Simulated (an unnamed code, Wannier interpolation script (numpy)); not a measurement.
# 1 ML Co on Re(0001), hcp site, 2 substrate layers: intrinsic Hall effects, part 2 of 2

Wanted: a Wannier model of 1 ML Co on Re(0001), hcp site, 2 substrate layers with spin–orbit coupling, checked against the run, and its Hall response.

unnamed code; PBE, plane waves, spinors with spin–orbit coupling; Wannier interpolation.

So far. Step 2 (Self-consistent run): The run ends ferromagnetic, in the typed pattern.

## Step 4: Berry-phase sums

Level of this step: Wannier interpolation of PBE plane-wave DFT on spinors with spin-orbit coupling, norm-conserving fully relativistic potentials; rigid bands, intrinsic parts; majority spin along the axis (Wannier interpolation script (numpy)).

The Berry curvature peaks sharply where spin–orbit coupling splits states near the Fermi energy, so the sum is repeated on finer meshes, and a temperature smooths the occupation step.

A script picks the subspace from the projections, lowers the spread by a short descent, and takes spin and orbital operators from the orthonormalised projections. Pairs of states closer than 0.02 eV are damped in the spin and orbital sums (the key broadening serves the optics alone). Meshes are rounded to multiples of the Wannier mesh, and the results are averaged over the point group, which imposes its zeros and equalities. The tops of the windows are set anew from the energies on the Wannier mesh. The cell holds 18.3 Å along the normal, vacuum included. Logs give S/cm of that cell; tables and results give the sheet's conductance, and components with a current or field along the normal have no meaning. The axis is that of the majority spin, which the programs print as a positive magnetization.

berry.in reads:

```
seed = w
model = projections
fermi_energy = 4.60705
temperature = 100
threads = 4
electrons = 23
moments = -0.000 -0.000 0.088  0.000 -0.000 0.030  -0.000 0.000 1.574
meshes = 50 50 1  110 110 1  165 165 1
reduce_mesh = true
outer_window = -4.41 42.47
frozen_window = -4.41 6.61
subspace_iterations = 15
spread_steps = 150
start = atomic
broadening = 0.1
plane = -0.5 -0.5 -0.0  1 0 0  0 1 0
plane_points = 61
node_window = 0.2
node_mesh = 10
tight_binding_limit = true
bands_file = bands.tsv
path = 0 0 0  0.49999999 6.8e-09 0  0.33333333 0.33333334 0  0 0 0
check_window = 1.5
```

Started as:

```
$ python berry.py berry.in
```

What it wrote:

```text
Wannier interpolation of Berry-phase quantities

 bands 206, functions 54, k-points 25 (5 5 1), neighbours 8
 states in the outer window: 156 to 180; frozen: 27 to 34
 subspace: Omega_I = 46.2492 A^2 after 15 iterations; least singular value of the projections 4.96e-02; spread descent 150 steps; share on the trial orbitals 0.9707
 total spread 59.3844 A^2
   n      centre (A)                     spread (A^2)
   1   -0.0353   -0.0155    7.2660     1.0067
   2    0.0350   -0.0162    7.2819     1.0165
   3    1.1586    1.3029    9.7514     1.2922
   4    1.6509    1.1372    8.7504     1.2608
   5   -0.1722   -0.0297    5.7606     1.3329
   6    0.1706   -0.0226    5.7600     1.3326
[...]
sums are averaged over 6 operations of the point group (3 with time reversal)
 Fermi level of the model for 23 electrons at 100 K: 4.5919 eV (-15 meV from the typed one)

 bands on the path within 1.5 eV of the Fermi level: miss against the run's own, r.m.s. 10.1 meV, largest 40 meV (1117 levels)
 model ready after 49 s

 anomalous Hall conductivity at the Fermi level (S/cm)
   mesh            T = 0: yz          zx          xy    |  T: yz          zx          xy       seconds   points summed
   50   50    1          0.0         0.0       122.2  |         0.0         0.0       121.0       9.5      2500
  110  110    1          0.0         0.0       137.8  |         0.0         0.0       279.4       8.9      2300
  165  165    1          0.0         0.0       151.5  |         0.0         0.0       197.2      18.4      4975
 mesh 50 50 1: spin Hall z:xy x:yz y:zx    -107.7       7.3     103.7; orbital    2203.8      -8.1    1069.0; Nernst   0.000   0.000  -1.873
 mesh 110 110 1: spin Hall z:xy x:yz y:zx    -123.7       6.3      73.7; orbital    2236.9      -9.7    1050.7; Nernst   0.000   0.000  -3.986
 mesh 165 165 1: spin Hall z:xy x:yz y:zx    -126.6       6.7      72.1; orbital    2241.0      -9.2    1048.7; Nernst   0.000   0.000  -3.035
 without the off-diagonal position elements, mesh 110 110 1, at T:         0.0         0.0       269.2
 largest part removed by the averaging on the shifted mesh 50 50 1 (noise of model and mesh): ahc 0, shc 34, ohc 51

 at the Fermi level, T = 100 K: states below 23.000, density of states 3.742 /eV a cell
 anomalous Nernst conductivity yz zx xy (A/(m K)):     0.000     0.000    -3.035
 plasma energies xx yy zz (eV):    3.360    3.360    0.000
 spin moment of the model (muB):    0.000    0.000    1.859
 orbital moment about the atoms (muB):   0.0000   0.0000   0.1885
 spin Hall conductivity ((hbar/e) S/cm); rows current, columns field
   x        64.5        0.0        0.0
             0.0      -64.5        6.7
             0.0      -72.1        0.0
   y         0.0      -64.5       -6.7
           -64.5        0.0        0.0
            72.1        0.0        0.0
   z         0.0     -126.6        0.0
           126.6        0.0        0.0
             0.0        0.0        0.0
 orbital (atom-centred) Hall conductivity ((hbar/e) S/cm); rows current, columns field
   x       267.7        0.0        0.0
             0.0     -267.7       -9.2
             0.0    -1048.7        0.0
   y         0.0     -267.7        9.2
          -267.7        0.0        0.0
          1048.7        0.0        0.0
   z         0.0     2241.0        0.0
         -2241.0        0.0        0.0
             0.0        0.0        0.0
 Berry curvature dipole D_ab:   0.0000  -0.0440   0.0000   0.0440   0.0000   0.0000   0.0000   0.0000   0.0000

[...]
curvature map on 61 x 61 points: largest |Omega| x y z (A^2)       19.3       14.9      388.0

 touching points of neighbouring bands within 0.2 eV: 0 found (2 s; the search isn't exhaustive)
    k (fractional)              lower band  E-EF (eV)  Chern number

 done after 107 s
```

The job ended after 1.8 min (4 threads of Arm Neoverse N1, shared host; peak memory 0.67 GiB; 4.1 min of CPU time).

The model follows the run's bands within 1.5 eV of the Fermi energy to 10 meV r.m.s. and 40 meV at worst, inside the 50 and 400 meV that were set as limits.

Wannier model against the run's bands. Electronic bands along the path, in eV, zero at the Fermi level of the self-consistent run; # counts the bands kept:

| point | #20 | #21 | #22 | #23 | #24 | #25 | #26 | #27 |
| --- | --- | --- | --- | --- | --- | --- | --- | --- |
| Γ | -0.94 | -0.90 | -0.77 | -0.71 | -0.65 | -0.48 | -0.47 | 0.20 |
| 0.53 of the way | -0.79 | -0.67 | -0.50 | -0.18 | -0.01 | 0.30 | 0.41 | 0.79 |
| M | -0.03 | 0.06 | 0.24 | 0.81 | 0.89 | 1.76 | 2.07 | 2.47 |
| 0.53 of the way | -0.48 | -0.36 | -0.19 | 0.05 | 1.06 | 1.23 | 1.61 | 1.98 |
| K | -0.83 | -0.76 | -0.72 | -0.02 | 0.89 | 1.03 | 1.46 | 2.10 |
| 0.47 of the way | -0.93 | -0.70 | -0.41 | -0.28 | 0.06 | 0.34 | 0.63 | 0.88 |
| Γ | -0.94 | -0.90 | -0.77 | -0.71 | -0.65 | -0.48 | -0.47 | 0.20 |

The same for DFT:

| point | #20 | #21 | #22 | #23 | #24 | #25 | #26 | #27 |
| --- | --- | --- | --- | --- | --- | --- | --- | --- |
| Γ | -0.94 | -0.90 | -0.77 | -0.71 | -0.65 | -0.48 | -0.47 | 0.20 |
| M | -0.04 | 0.03 | 0.26 | 0.82 | 0.92 | 1.80 | 2.09 | 2.40 |
| K | -0.85 | -0.75 | -0.71 | -0.05 | 0.89 | 1.02 | 1.43 | 2.06 |
| Γ | -0.94 | -0.90 | -0.77 | -0.71 | -0.65 | -0.48 | -0.47 | 0.20 |

On the meshes from coarse to fine the Hall conductance at 100 K reads 0.572, 1.321 and 0.933 e²/h. The last step changes it by about 42 %, so the sum is not converged.

On the meshes from coarse to fine the spin Hall component z:xy at 100 K reads -0.509, -0.585 and -0.599 (hbar/e) e²/h. The last step changes it by about 2 %.

T = 100 K, mesh [165, 165, 1]. The anomalous Hall conductivity, xy by shift of the Fermi energy, zero at the neutral filling:

shift of the Fermi energy (eV), anomalous Hall conductivity, xy (e²/h) and a bar from the least value:
```
    -1.50      -2.71 ########
    -1.40      -2.48 #########
    -1.30      -0.47 ###################
    -1.20      -0.25 #####################
    -1.10       1.47 #############################
    -1.00       0.69 #########################
    -0.90      -1.55 ##############
    -0.80      -4.28 
    -0.65      -0.68 ##################
    -0.55       0.32 #######################
    -0.45      -0.28 ####################
    -0.35      -2.39 ##########
    -0.25      -0.91 #################
    -0.15      -1.98 ############
    -0.05      -0.92 #################
     0.00       0.93 ###########################
     0.05       1.00 ###########################
     0.15       1.60 ##############################
     0.25      -0.14 #####################
     0.35      -0.25 #####################
     0.45       0.81 ##########################
     0.55       1.30 ############################
     0.65       0.96 ###########################
     0.80      -0.12 #####################
     0.90      -0.33 ####################
     1.00      -0.97 #################
     1.10      -1.25 ###############
     1.20      -0.84 ##################
     1.30      -1.22 ################
     1.40      -2.51 #########
     1.50      -1.95 ############
```

T = 100 K, mesh [165, 165, 1]. Table of spin Hall conductivity, z:xy by shift of the Fermi energy, zero at the neutral filling:

shift of the Fermi energy (eV), spin Hall conductivity, z:xy ((hbar/e) e²/h) and a bar from the least value:
```
    -1.50      -1.41 ###
    -1.40      -0.58 ##########
    -1.35      -0.29 #############
    -1.25       0.03 ################
    -1.20      -0.03 ###############
    -1.10      -0.99 #######
    -1.00      -0.40 ############
    -0.95      -1.30 ####
    -0.85      -1.75 
    -0.75      -1.30 ####
    -0.70      -1.40 ###
    -0.60       0.10 #################
    -0.55      -0.12 ###############
    -0.45       0.09 ################
    -0.35      -0.16 ##############
    -0.30      -1.15 #####
    -0.20      -1.54 ##
    -0.10      -0.60 ##########
    -0.05      -0.51 ###########
     0.00      -0.60 ##########
     0.05      -0.15 ##############
     0.10       0.04 ################
     0.20       0.87 #######################
     0.30      -0.12 ###############
     0.35       0.06 ################
     0.45       0.03 ################
     0.55       0.20 #################
     0.60      -0.02 ################
     0.70      -0.10 ###############
     0.75       0.05 ################
     0.85       0.11 #################
     0.95      -0.14 ##############
     1.00      -0.24 ##############
     1.10      -0.29 #############
     1.20       0.10 #################
     1.25       0.27 ##################
     1.35       0.89 ########################
     1.40       1.10 ##########################
     1.50       1.60 ##############################
```

Sign(Ω) log10(1 + |Ω|/Å²), Ω along z of the filled states over k along [1.0, 0.0, 0.0] and k along [0.0, 1.0, 0.0].

Ten even steps from '_' (-1.68) to '@' (1.46), each cell a mean:
```
++..::::====--------====----::##@@##**==**********++**##@@%%
%%++--::::----::--::------::==##%%%%##++==++******++==**##%%
##**++------::::--------::----==######==--==============++##
++****==------++==----====----==++****++++++====--====++++++
######++==++**####******####**++====######****++==--==++****
####@@%%++==******++==----******++==**%%%%##****++====++****
######**++----##++--++##**++==++##==--++**######**++====++**
**##@@##++--==++********************======**@@%%##========++
++**##%%++--==--%%++====----====++**##==--==**##**==######**
######==++====####++==++++====++++==++####========**####@@@@
%%**++====****##++**++==++++++++**====**++******======**##%%
....--::--==**##**==**==--==++++++----++**==**##++------::::
..__::::::----**##**--**++----++++----++##==++##**----::::::
--::----==--::==++**++--##**====++====++##++--##++==::----==
++++++**++==--::----++**--==**++++==++**##--==##==----..--==
--++******==--------==++##**++==++**##**==++**##++----::----
--==******++==----::::==++******##**====####**##**==--..----
--==**********++------------++**++----==----++**==----------
++++************++++++--::----====++==========++----------++
--++****************++--::::::--====##%%****%%**==++==::::--
....--++**++++++++**==--..::::++******%%%%##%%%%####**++--::
..__::--++==------==**--::....**%%##++**##########++######--
```
Columns: k along [1.0, 0.0, 0.0] from -0.5 to 0.5; rows upwards: k along [0.0, 1.0, 0.0] from -0.5 to 0.5.

## Step 5: The same on the program's own minimised functions

The Hall conductivity doesn't hang on the choice of functions if both span the same states, so a second set is a check.

berry.in reads:

```
seed = w
model = tb_file
fermi_energy = 4.60705
temperature = 100
threads = 4
electrons = 23
moments = -0.000 -0.000 0.088  0.000 -0.000 0.030  -0.000 0.000 1.574
meshes = 50 50 1  110 110 1
all_quantities = false
reduce_mesh = true
bands_file = bands.tsv
path = 0 0 0  0.49999999 6.8e-09 0  0.33333333 0.33333334 0  0 0 0
check_window = 1.5
```

Started as:

```
$ python berry.py berry.in
```

What it wrote:

```text
Wannier interpolation of Berry-phase quantities

 model read from w_tb: 54 functions, 55 lattice vectors, mesh 5 5 1
 total spread 53.0533 A^2
   n      centre (A)                     spread (A^2)
   1   -0.0006    0.0025    7.1148     0.9965
   2    0.6998    0.4039    7.8668     1.2603
   3    0.5746    1.9287    9.7337     1.1809
   4    2.2510   -0.3005    9.8369     1.1177
   5   -0.0011    0.4758    6.3004     1.3062
   6   -0.0004   -0.0238    5.6822     1.2259
[...]
sums are averaged over 6 operations of the point group (3 with time reversal)
 Fermi level of the model for 23 electrons at 100 K: 4.5856 eV (-21 meV from the typed one)

 bands on the path within 1.5 eV of the Fermi level: miss against the run's own, r.m.s. 11.7 meV, largest 78 meV (1122 levels)
 model ready after 3 s

 anomalous Hall conductivity at the Fermi level (S/cm)
   mesh            T = 0: yz          zx          xy    |  T: yz          zx          xy       seconds   points summed
   50   50    1          0.0         0.0      -134.8  |         0.0         0.0      -154.8       3.7      2500
  110  110    1          0.0         0.0      -224.4  |         0.0         0.0      -117.6       3.5      2300
 largest part removed by the averaging on the shifted mesh 50 50 1 (noise of model and mesh): ahc 1

 at the Fermi level, T = 100 K: states below 22.995, density of states 3.659 /eV a cell
 anomalous Nernst conductivity yz zx xy (A/(m K)):     0.000     0.000    -1.182

[...]
done after 10 s
```

Elapsed: 10 s, on 4 threads; peak memory 0.22 GiB; 34 s of CPU time.

Numbers from this step:

```
miss along the path near the Fermi energy, r.m.s. : 0.01166 eV
total spread                                      : 53.05 Å²
```

On the same mesh the Hall value goes from 1.32 to -0.556 e²/h, a change of 142 %, on a mesh that isn't converged, so noise and choice aren't told apart. The Nernst value goes from -7.3 to -2.2 nA/K.

## Step 6: What came out

```
state                                                     : ferromagnetic
anomalous Hall conductivity at 100 K, σ_xy                : 0.933 e²/h
anomalous Nernst conductivity at 100 K                    : -5.6 nA/K, in doubt
spin Hall conductivity z:xy (spin:current,field) at 100 K : -0.599 (hbar/e) e²/h
Wannier functions                                         : 54, miss along the path 10 meV r.m.s. near the Fermi energy
```

In words: At 100 K the intrinsic Hall conductivity of the sheet is 0.933 e²/h (in doubt, see below). The spin Hall conductivity z:xy is -0.599 (hbar/e) e²/h. Within ±1.0 eV this spin Hall component is largest in size, about -1.8, with the Fermi energy shifted by -0.80 eV, and it changes sign in that range; away from zero shift the mesh wasn't checked. Two sets of Wannier functions give Hall values 142 % apart on the same mesh. In doubt: the Hall value (not converged in the mesh) and the Nernst value (not converged in the mesh). A shift of the Fermi energy by ±0.1 eV moves the largest component between -1.61 and 1.00 e²/h, so doping, disorder or another functional can change it much. The curvature is concentrated in small spots (up to 388 Å² on the map), which is why the sums need dense meshes. In the results only the spin Hall component with the spin along the moments is given; where spin–orbit splittings are small, it also hangs on the damping of close pairs (0.02 eV here). Only the intrinsic part is computed; wherever there are carriers, scattering adds side-jump and skew parts of either sign. The typed magnetic state was kept; it was not shown to be the lowest, and a real sample may order otherwise. The atoms were not relaxed.

[Logs and program files are shortened in this print: banners, set-up blocks, solver, clock and traceback lines can be left out without a mark of their own.]

[Logs are printed without paths, hosts, clocks, repeated set-up lines and the standing remarks that a program may print on its own settings, such as how far it seeks lower states.]

[Hosts, paths, dates, database ids (printed as entryN), source tags and the programs' standing remarks are cut or masked in the printed files.]

[Where a cell is said to come from a database of computed structures, the database is the Materials Project.]

[Lattice constants of own cells that a recipe calls measured were typed without a cited source.]
